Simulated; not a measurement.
# linear Tb chain: one chain at several levels of theory

How many channels does the linear Tb chain carry, and how sure is the answer?

Method: DFT PBE, plane waves, PAW; relaxation of a chain's period, in the first sound run; inputs show where later runs differ.

In doubt: a part-filled 4f shell, where there is one, can sit in one of many states, so energies may not be the lowest and differences between runs may mislead; derivatives with an open 4f shell can jump between states, which bears on forces and vibrations.

### Step 1. Starting point

The cell holds 1 atom: 1 Tb. Cell: a = 7.500 Å, b = 7.500 Å, c = 3.608 Å, α = 90.0°, β = 90.0°, γ = 90.0°. Vacuum lies along a and b. The structure's axis is c.

### Step 2. Relaxing the period, level PBE, cutoff 420 eV

Band widths follow the bond lengths, so the chain is relaxed first. The atoms and the third cell vector are free; the box across stays fixed as vacuum. Moments are seeded so that a magnetic state can form if it lies lower. A Fermi-Dirac smearing is set since the result may be a metal. The pressure printed is a third of the stress's trace over the whole box, vacuum included; only the stress along the axis is relaxed.

input.yaml

```yaml
crystal:
  lattice:
    - [7.5, 0.0, 0.0]
    - [0.0, 7.5, 0.0]
    - [0.0, 0.0, 3.6084]
  atoms:
    - { symbol: Tb, position: [0.5, 0.5, 0.0], spin: 6.0 }
magnetization:
  spin_polarized: true
kpoints:
  mp_grid: { grid: [1, 1, 23] }
scf:
  occupations: { method: fermi_dirac, width: 0.05 }
hamiltonian:
  xc: pbe
relax:
  cell: { fix: [a, b, alpha, beta, gamma] }
  max_steps: 60
```

Launch:

```
$ dft run input.yaml --threads 4 --pin off --max-ram 8192MiB --backend cpu --events-out ev --progress --plain --runs-dir out
```

Numbers of over 12 decimals in the logs are rounded to 6 here.

The program printed:

```text
Engine: dft, aarch64-unknown-linux-gnu
Pseudopotentials: kind: paw
Pseudopotential: Tb, paw, valence charge 19, recommended cutoff 420 eV (normal), Tb.paw
Functional definition: PBE
  parameter kappa = 0.804
  parameter beta = 0.066725
  exchange = pbe_x(kappa = kappa, mu = beta*pi^2/3)
  correlation = pbe_c(beta = beta)
Crystal: 1 atoms, lattice volume = 202.972 Å³
Basis set: ecut = 420 eV, 3941 PW (Γ), exchange–correlation on 108×108×50 points (8 copies of the dense FFT grid, shifted against one another)
Bands: 17, of which v1, the nominal top of the filled ones, is band 10 counted from 1 (9 counted from 0)
Symmetry: 16 space group operations
Space group: P4/mmm (ITA 123), of the structure as read, at distance tolerance 5.9e-5 Å
Magnetic group: BNS 123.339 (UNI 999), of the structure as read, at distance tolerance 5.9e-5 Å
k-points: 12 of 23
Non-local potential: Tb, projectors of the file, l = 0: 3, l = 1: 2, l = 2: 2, l = 3: 3
PAW form: soft (Blöchl's): semilocal exchange-correlation on the pseudo side does not see the compensation charge
PAW one-centre angular grid: Tb, 590 points (default); XC on 64 Gauss nodes
Initial density: superposition of atomic densities (neutral atoms: chi_scale 0, normalization atom)
Starting moments: Σ|m| = 6 μB on 1 of 1 site
Initial wavefunctions: pseudopotential atomic-orbital guess
Functional: x = pbe(κ = 0.804, μ = 0.219515), c = pbe(β = 0.066725)
SCF iter   1: F=—  HF=-9941.243342 eV  |F-HF|=—  |Δ(HF+E_count)|=         —  Δρ=8.96e-3 (↑8.96e-3 ↓4.65e-3)  dr2=7.05e-1  dr2_m=3.52e-2  M=6.472 μB ∫|m|=6.472 μB  β_m=0.30  ethr=3.10e-3  ⟨swp⟩=4.6  Hψ=1820  notcnv=0
Mixer restart at iter 1: flushing history
preconditioner: auto → LDOS  [metal: Δε(μ)=0.008 eV  Ē_g=3.697 eV  σ=0.050 eV  W_gap=0.04  n_scr=14 (ndim 8)  ℏωp=8.6 eV  f_vac=0.543  D(μ)=22.64/eV (n_scr^D=300)]
spin=Collinear: LDOS preconditioning applied to the charge; magnetization (m = ρ↑ − ρ↓) channel mixes plain (no charge-response kernel on spin).
SCF iter   2: F=—  HF=-9941.187650 eV  |F-HF|=—  |Δ(HF+E_count)|=   5.57e-2  Δρ=6.08e-3 (↑6.08e-3 ↓4.48e-3)  dr2=3.11e-1  dr2_m=2.58e-2  M=6.506 μB ∫|m|=6.506 μB  β_m=0.65  ethr=3.10e-3  ⟨swp⟩=1.6  Hψ=646  notcnv=0
SCF iter   3: F=—  HF=-9941.240052 eV  |F-HF|=—  |Δ(HF+E_count)|=   5.24e-2  Δρ=2.44e-3 (↑1.38e-3 ↓2.44e-3)  dr2=1.16e-2  dr2_m=3.70e-3  M=6.475 μB ∫|m|=6.475 μB  β_m=0.63  ethr=1.64e-3  ⟨swp⟩=2.7  Hψ=651  notcnv=0
SCF iter   4: F=—  HF=-9941.513344 eV  |F-HF|=—  |Δ(HF+E_count)|=         —  Δρ=7.25e-3 (↑1.66e-3 ↓7.25e-3)  dr2=1.99e-2  dr2_m=2.67e-2  M=6.461 μB ∫|m|=6.461 μB  β_m=1.00  ethr=6.11e-5  ⟨swp⟩=2.7  Hψ=977  notcnv=0
Mixer restart at iter 4: flushing history
SCF iter   5: F=—  HF=-9941.377104 eV  |F-HF|=—  |Δ(HF+E_count)|=   1.36e-1  Δρ=1.50e-3 (↑7.65e-4 ↓1.50e-3)  dr2=1.44e-3  dr2_m=2.15e-3  M=6.408 μB ∫|m|=6.408 μB  β_m=0.63  ethr=2.63e-4  ⟨swp⟩=3.3  Hψ=832  notcnv=0
SCF iter   6: F=—  HF=-9941.380623 eV  |F-HF|=—  |Δ(HF+E_count)|=   3.52e-3  Δρ=8.87e-4 (↑8.87e-4 ↓4.92e-4)  dr2=6.60e-4  dr2_m=8.27e-4  M=6.398 μB ∫|m|=6.399 μB  β_m=0.80  ethr=7.59e-6  ⟨swp⟩=2.2  Hψ=908  notcnv=0
SCF iter   7: F=—  HF=-9941.381664 eV  |F-HF|=—  |Δ(HF+E_count)|=   1.04e-3  Δρ=7.16e-4 (↑4.79e-4 ↓7.16e-4)  dr2=1.93e-4  dr2_m=6.23e-4  M=6.374 μB ∫|m|=6.374 μB  β_m=0.47  ethr=3.47e-6  ⟨swp⟩=2.5  Hψ=682  notcnv=0
SCF iter   8: F=—  HF=-9941.383169 eV  |F-HF|=—  |Δ(HF+E_count)|=   1.51e-3  Δρ=3.19e-4 (↑3.19e-4 ↓2.82e-4)  dr2=4.46e-5  dr2_m=1.61e-4  M=6.352 μB ∫|m|=6.352 μB  β_m=0.81  ethr=1.01e-6  ⟨swp⟩=2.5  Hψ=778  notcnv=0
SCF iter   9: F=—  HF=-9941.383603 eV  |F-HF|=—  |Δ(HF+E_count)|=   4.34e-4  Δρ=3.51e-5 (↑3.51e-5 ↓2.21e-5)  dr2=4.33e-6  dr2_m=1.03e-6  M=6.325 μB ∫|m|=6.325 μB  β_m=0.91  ethr=2.35e-7  ⟨swp⟩=2.8  Hψ=820  notcnv=0
SCF iter  10: F=—  HF=-9942.009224 eV  |F-HF|=—  |Δ(HF+E_count)|=         —  Δρ=1.51e-2 (↑8.45e-5 ↓1.51e-2)  dr2=7.36e-2  dr2_m=1.06e-1  M=6.338 μB ∫|m|=6.338 μB  β_m=1.00  ethr=2.28e-8  ⟨swp⟩=2.0  Hψ=675  notcnv=0
Mixer restart at iter 10: flushing history
SCF iter  11: F=—  HF=-9941.383276 eV  |F-HF|=—  |Δ(HF+E_count)|=   6.26e-1  Δρ=1.08e-3 (↑7.45e-4 ↓1.08e-3)  dr2=3.80e-3  dr2_m=4.69e-4  M=6.328 μB ∫|m|=6.328 μB  β_m=0.91  ethr=2.63e-4  ⟨swp⟩=3.0  Hψ=891  notcnv=0
SCF iter  12: F=—  HF=-9941.384189 eV  |F-HF|=—  |Δ(HF+E_count)|=   9.14e-4  Δρ=9.17e-4 (↑5.93e-4 ↓9.17e-4)  dr2=3.10e-3  dr2_m=9.96e-5  M=6.352 μB ∫|m|=6.352 μB  β_m=0.70  ethr=2.00e-5  ⟨swp⟩=2.5  Hψ=961  notcnv=0
SCF iter  13: F=—  HF=-9941.382573 eV  |F-HF|=—  |Δ(HF+E_count)|=   1.62e-3  Δρ=1.67e-4 (↑1.02e-4 ↓1.67e-4)  dr2=5.15e-5  dr2_m=1.94e-5  M=6.338 μB ∫|m|=6.338 μB  β_m=0.81  ethr=1.63e-5  ⟨swp⟩=2.8  Hψ=839  notcnv=0
SCF iter  14: F=—  HF=-9941.382667 eV  |F-HF|=—  |Δ(HF+E_count)|=   9.38e-5  Δρ=7.86e-5 (↑7.86e-5 ↓3.16e-5)  dr2=7.92e-6  dr2_m=5.11e-6  M=6.336 μB ∫|m|=6.337 μB  β_m=0.78  ethr=2.71e-7  ⟨swp⟩=2.0  Hψ=732  notcnv=0
SCF iter  15: F=—  HF=-9941.382677 eV  |F-HF|=—  |Δ(HF+E_count)|=   9.40e-6  Δρ=5.10e-5 (↑5.10e-5 ↓2.66e-5)  dr2=2.15e-6  dr2_m=2.73e-6  M=6.334 μB ∫|m|=6.334 μB  β_m=0.89  ethr=4.17e-8  ⟨swp⟩=2.6  Hψ=678  notcnv=0
SCF iter  16: F=—  HF=-9941.382680 eV  |F-HF|=—  |Δ(HF+E_count)|=         —  Δρ=5.09e-6 (↑5.06e-6 ↓5.09e-6)  dr2=6.96e-8  dr2_m=2.57e-8  M=6.331 μB ∫|m|=6.331 μB  ethr=1.13e-8  ⟨swp⟩=2.1  Hψ=633  notcnv=0
Mixer restart at iter 16: flushing history
SCF iter  17: F=—  HF=-9941.383620 eV  |F-HF|=—  |Δ(HF+E_count)|=         —  Δρ=1.57e-5 (↑1.42e-5 ↓1.57e-5)  dr2=1.07e-6  dr2_m=1.25e-7  M=6.326 μB ∫|m|=6.326 μB  β_m=0.89  ethr=2.28e-8  ⟨swp⟩=5.2  Hψ=1315  notcnv=0
SCF iter  18: F=—  HF=-9941.383621 eV  |F-HF|=—  |Δ(HF+E_count)|=   1.01e-6  Δρ=1.27e-5 (↑7.45e-6 ↓1.27e-5)  dr2=5.50e-7  dr2_m=4.10e-8  M=6.326 μB ∫|m|=6.326 μB  β_m=0.78  ethr=5.65e-9  ⟨swp⟩=2.0  Hψ=860  notcnv=0
SCF iter  19: F=—  HF=-9941.383620 eV  |F-HF|=—  |Δ(HF+E_count)|=   1.44e-7  Δρ=4.97e-6 (↑4.05e-6 ↓4.97e-6)  dr2=6.30e-8  dr2_m=1.85e-8  M=6.326 μB ∫|m|=6.326 μB  β_m=0.83  ethr=2.89e-9  ⟨swp⟩=2.0  Hψ=650  notcnv=0
SCF iter  20: F=—  HF=-9941.383621 eV  |F-HF|=—  |Δ(HF+E_count)|=   1.51e-7  Δρ=2.77e-6 (↑2.15e-6 ↓2.77e-6)  dr2=6.57e-9  dr2_m=8.29e-9  M=6.326 μB ∫|m|=6.326 μB  β_m=0.91  ethr=3.31e-10  ⟨swp⟩=2.0  Hψ=671  notcnv=0
SCF iter  21: F=—  HF=-9941.383621 eV  |F-HF|=—  |Δ(HF+E_count)|=   5.23e-8  Δρ=8.35e-7 (↑8.35e-7 ↓7.60e-7)  dr2=8.37e-10  dr2_m=9.94e-10  M=6.326 μB ∫|m|=6.326 μB  β_m=0.96  ethr=3.46e-11  ⟨swp⟩=2.7  Hψ=672  notcnv=0
[...]
SCF iter  10: F=—  HF=-9941.412520 eV  |F-HF|=—  |Δ(HF+E_count)|=   1.62e-8  Δρ=9.21e-7 (↑9.21e-7 ↓6.93e-7)  dr2=6.46e-10  dr2_m=9.95e-10  M=6.563 μB ∫|m|=6.563 μB  β_m=0.68  ethr=7.97e-11  ⟨swp⟩=2.4  Hψ=711  notcnv=0
SCF iter  11: F=-9941.412520 eV  HF=-9941.412520 eV  |F-HF|=3.10e-9  |Δ(HF+E_count)|=   5.07e-9  Δρ=1.97e-6 (↑4.23e-7 ↓1.97e-6)  dr2=4.13e-9  dr2_m=2.33e-9  M=6.563 μB ∫|m|=6.563 μB  ethr=3.40e-12  ⟨swp⟩=2.0  Hψ=1392  notcnv=0
SCF 3 converged in 11 iterations: F = -9941.412520 eV  dr2 = 4.13e-9
relax step   3: F+E_penalty+E_count = -9941.41252045 eV  Δ(F+E_penalty+E_count) = -2.364e-2 eV  max|allowed force component| = 0.000e0 eV/Å  Δτ_max = 0.0000 Å  P = -0.420 GPa  Ω = 191.455 Å³  energy of the carried Pulay correction = +9.654e-4 eV  fix = [a, b, alpha, beta, gamma]  reactions: a -0.520, b -0.520 GPa  (11 SCF iters, dr2 threshold 1.00e-7 eV, accepted)
[...]
relax step   4: F+E_penalty+E_count = -9941.41559774 eV  Δ(F+E_penalty+E_count) = -3.077e-3 eV  max|allowed force component| = 0.000e0 eV/Å  Δτ_max = 0.0000 Å  P = -0.367 GPa  Ω = 188.084 Å³  energy of the carried Pulay correction = +1.257e-3 eV  fix = [a, b, alpha, beta, gamma]  reactions: a -0.525, b -0.525 GPa  (9 SCF iters, dr2 threshold 1.00e-7 eV, accepted)
[...]
relax step   5: F+E_penalty+E_count = -9941.41586574 eV  Δ(F+E_penalty+E_count) = -2.680e-4 eV  max|allowed force component| = 0.000e0 eV/Å  Δτ_max = 0.0000 Å  P = -0.354 GPa  Ω = 187.097 Å³  energy of the carried Pulay correction = +1.344e-3 eV  fix = [a, b, alpha, beta, gamma]  reactions: a -0.526, b -0.526 GPa  (12 SCF iters, accepted)
Basis set: ecut = 420 eV, 3691 PW (Γ), exchange–correlation on 108×108×48 points (8 copies of the dense FFT grid, shifted against one another)
Initial wavefunctions: pseudopotential atomic-orbital guess (no wavefunctions were taken with the density)
iter 1 solved again at ethr=3.23e-8 eV; its pass at ethr=3.10e-3 eV (dr2=6.15e-6 eV) is discarded
SCF iter   1: F=—  HF=-9941.414920 eV  |F-HF|=—  |Δ(HF+E_count)|=         —  Δρ=3.80e-5 (↑3.37e-5 ↓3.80e-5)  dr2=2.11e-6  dr2_m=1.34e-6  M=6.604 μB ∫|m|=6.604 μB  β_m=0.65  ethr=3.23e-8  ⟨swp⟩=4.6  Hψ=3413  notcnv=0
preconditioner: auto → LDOS  [metal: Δε(μ)=0.007 eV  Ē_g=3.640 eV  σ=0.050 eV  W_gap=0.03  n_scr=12 (ndim 8)  ℏωp=9.0 eV  f_vac=0.564  D(μ)=8.01/eV (n_scr^D=78)]
spin=Collinear: LDOS preconditioning applied to the charge; magnetization (m = ρ↑ − ρ↓) channel mixes plain (no charge-response kernel on spin).
SCF iter   2: F=—  HF=-9941.414922 eV  |F-HF|=—  |Δ(HF+E_count)|=   2.40e-6  Δρ=3.26e-5 (↑3.26e-5 ↓2.75e-5)  dr2=5.27e-6  dr2_m=1.64e-7  M=6.604 μB ∫|m|=6.604 μB  β_m=0.48  ethr=1.11e-8  ⟨swp⟩=2.0  Hψ=675  notcnv=0
SCF iter   3: F=—  HF=-9941.414922 eV  |F-HF|=—  |Δ(HF+E_count)|=   6.92e-7  Δρ=1.65e-5 (↑1.65e-5 ↓8.27e-6)  dr2=7.95e-7  dr2_m=1.04e-7  M=6.604 μB ∫|m|=6.604 μB  β_m=0.68  ethr=1.11e-8  ⟨swp⟩=2.8  Hψ=697  notcnv=0
SCF iter   4: F=—  HF=-9941.414922 eV  |F-HF|=—  |Δ(HF+E_count)|=   3.32e-7  Δρ=1.78e-6 (↑1.78e-6 ↓1.62e-6)  dr2=9.27e-9  dr2_m=7.37e-10  M=6.604 μB ∫|m|=6.604 μB  β_m=0.70  ethr=4.18e-9  ⟨swp⟩=2.7  Hψ=637  notcnv=0
SCF iter   5: F=—  HF=-9941.414922 eV  |F-HF|=—  |Δ(HF+E_count)|=   1.76e-7  Δρ=4.31e-6 (↑4.31e-6 ↓1.53e-6)  dr2=3.12e-8  dr2_m=1.22e-8  M=6.604 μB ∫|m|=6.604 μB  β_m=0.70  ethr=4.88e-11  ⟨swp⟩=3.0  Hψ=791  notcnv=0
SCF iter   6: F=—  HF=-9941.414922 eV  |F-HF|=—  |Δ(HF+E_count)|=   3.80e-8  Δρ=2.86e-6 (↑2.86e-6 ↓1.29e-6)  dr2=9.99e-9  dr2_m=6.64e-9  M=6.604 μB ∫|m|=6.604 μB  β_m=0.62  ethr=4.88e-11  ⟨swp⟩=2.1  Hψ=614  notcnv=0
SCF iter   7: F=—  HF=-9941.414922 eV  |F-HF|=—  |Δ(HF+E_count)|=   4.12e-8  Δρ=6.32e-7 (↑5.46e-7 ↓6.32e-7)  dr2=2.89e-10  dr2_m=4.96e-10  M=6.605 μB ∫|m|=6.605 μB  β_m=0.63  ethr=4.88e-11  ⟨swp⟩=2.5  Hψ=728  notcnv=0
SCF iter   8: F=—  HF=-9941.414922 eV  |F-HF|=—  |Δ(HF+E_count)|=   3.45e-9  Δρ=1.10e-7 (↑1.03e-7 ↓1.10e-7)  dr2=2.43e-11  dr2_m=1.46e-11  M=6.605 μB ∫|m|=6.605 μB  β_m=0.82  ethr=1.52e-12  ⟨swp⟩=2.5  Hψ=728  notcnv=0
SCF iter   9: F=—  HF=-9941.414922 eV  |F-HF|=—  |Δ(HF+E_count)|=  9.09e-11  Δρ=1.93e-7 (↑1.93e-7 ↓5.54e-8)  dr2=7.11e-11  dr2_m=2.09e-11  M=6.605 μB ∫|m|=6.605 μB  β_m=0.82  ethr=1.00e-12  ⟨swp⟩=2.6  Hψ=567  notcnv=0
SCF iter  10: F=—  HF=-9941.414922 eV  |F-HF|=—  |Δ(HF+E_count)|=  4.18e-11  Δρ=1.83e-8 (↑1.08e-8 ↓1.83e-8)  dr2=5.10e-13  dr2_m=1.64e-13  M=6.605 μB ∫|m|=6.605 μB  β_m=0.86  ethr=1.00e-12  ⟨swp⟩=2.5  Hψ=615  notcnv=0
SCF iter  11: F=-9941.414922 eV  HF=-9941.414922 eV  |F-HF|=0.00e0  |Δ(HF+E_count)|=  1.82e-12  Δρ=2.83e-8 (↑1.55e-8 ↓2.83e-8)  dr2=1.90e-13  dr2_m=7.76e-13  M=6.605 μB ∫|m|=6.605 μB  ethr=1.00e-12  ⟨swp⟩=4.0  Hψ=1525  notcnv=0
SCF 6 converged in 11 iterations: F = -9941.414922 eV  dr2 = 1.90e-13
relax step   6: F+E_penalty+E_count = -9941.41492220 eV  Δ(F+E_penalty+E_count) = +9.435e-4 eV  max|allowed force component| = 0.000e0 eV/Å  Δτ_max = 0.0000 Å  P = -0.359 GPa  Ω = 187.097 Å³  fix = [a, b, alpha, beta, gamma]  reactions: a -0.529, b -0.529 GPa  stress off target by 1.81e-2 GPa on what of the cell is left free  SCF on the basis re-selected at this cell (its energy is not comparable with the rows above)  (11 SCF iters)
basis re-selected at this cell: Δ(F+E_penalty+E_count) = +9.435e-4 eV, ΔP = -0.005 GPa vs the last step (what re-selecting the basis moved, of the pressure what is left beyond the Pulay correction that the steps carried, after the strain that the cell walked since its last selection, with what the two solves' SCF thresholds leave and, on support functions, any second-order correction that the steps lacked; it is no measure of the basis error at this ecutwfc). The dense FFT grid was sized anew with the basis: this SCF ran on 54×54×24 points, the steps before it on 54×54×25, so part of this shift can come from that change (see relax.cell in the input reference). [rest of the remark cut]
SCF converged after 11 iterations
Magnetization: 6.6045 μB (12.8023 up, 6.1977 down)
Absolute magnetization: 6.6045 μB (∫|ρ↑−ρ↓|, with the PAW one-centre terms)
Spin contamination: 0.0258 ħ² per cell (⟨S²⟩ above its minimum at these occupations)
Per-site moments (μB) at R_I (Å): [(6.010145, 1.372044)]
Free energy (F): -9941.414922 eV
Harris-Foulkes:  -9941.414922 eV  (|F-HF|=0.00e0)
Internal energy: -9941.352194 eV  (E = F + TS)
E sigma→0 (E₀):  -9941.383558 eV
Entropy (-TS):   -0.062729 eV (-62.729 meV/atom)
Fermi energy:    0.038113 eV
--- Per-component energies (eV) ---
  E_band       = -253.176724
  E_kinetic    = 342.696033
  E_local      = -5417.843951  (includes V_loc(G=0)·N_el)
  E_nonlocal   = 686.532407
  E_hartree    = 2315.968080
  E_xc         = -182.396433
  E_vxc        = -196.066130  (∫ρ·V_xc dr)
  E_paw        = -6727.692348  (= ΣΔE_a)
  E_vpaw       = -300.431267  (= ΣTr[D̂ρ^β])
  E_aug_tail   = -0.000005  (compensation charges beyond the density's cutoff)
  E_ewald      = -958.615976
  E_smearing   = -0.062729  (= −TS)
  E_closure    = -0.000000  (closes the sum)
  Σ components = -9941.414922   (vs F -9941.414922, Δ=0.00e0)
--- Forces (eV/Å), atoms counted from 1 ---
  atom   1  Tb     0.00000000     0.00000000     0.00000000
  max |Σ_I F_I| component: 8.84e-29 eV/Å
--- Stress (GPa, compression-positive) ---
       -0.529144       0.000000       0.000000
        0.000000      -0.529144       0.000000
        0.000000       0.000000      -0.018110
  P = ⅓ Tr σ = -0.3588 GPa (-3.588 kbar)
--- Relaxed structure (5 steps of the walk, 5 accepted, 1 SCFs on fresh bases) ---
  F+E_penalty+E_count = -9941.41492220 eV   max|allowed force component| = 0.000e0 eV/Å   (the final SCF, on the basis selected at the relaxed cell)
  cell:  # Å, volume = 187.0969 Å³
    - [7.5, 0.0, 0.0]
    - [0.0, 7.5, 0.0]
    - [0.0, 0.0, 3.326167]
  atoms:
    - { symbol: Tb, position: [0.5, 0.5, 0.0] }
```

Wall time 13 s (4 threads of Arm Neoverse V2, shared host); peak memory 0.49 GiB.

Relaxation path:

```tsv
step	energy less that of the first step (eV)	largest force component (eV/Å)	pressure (GPa)	volume (Å³)
1	0.0000	0.0000	-0.51	202.97
2	-0.0053	0.0000	-0.51	201.35
3	-0.0289	0.0000	-0.42	191.45
4	-0.0320	0.0000	-0.37	188.08
5	-0.0322	0.0000	-0.35	187.10
6*	-0.0313	0.0000	-0.36	187.10
```

Relaxation steps marked * repeat the geometry before them on a plane-wave basis chosen anew for their cell, so energy and pressure can jump there.

```tsv
cell as run	before	after	change
c (Å)	3.608	3.326	-7.8 %
```

Final coordinates:

```xyz
1
Lattice="7.5000 0.0000 0.0000 0.0000 7.5000 0.0000 0.0000 0.0000 3.3262" Properties=species:S:1:pos:R:3
Tb    3.7500    3.7500    0.0000
```

This step gave:

* energy at zero smearing: -9941.3836 eV
* total moment: 6.605 μB
* absolute moment: 6.605 μB
* cell length along the wire: 3.326 Å

Site moment by atom:

```tsv
atom	site moment (μB)
Tb1	6.01
```

The cell's length comes to 3.326 Å with an absolute moment of 6.60 μB a cell.

(Part 1 of 4 ends here.)

[Logs are printed without paths, hosts, clocks, repeated set-up lines and the standing remarks that a program may print on its own settings, such as how far it seeks lower states.]

[Hosts, paths, dates, database ids (printed as entryN), source tags and the programs' standing remarks are cut or masked in the printed files.]
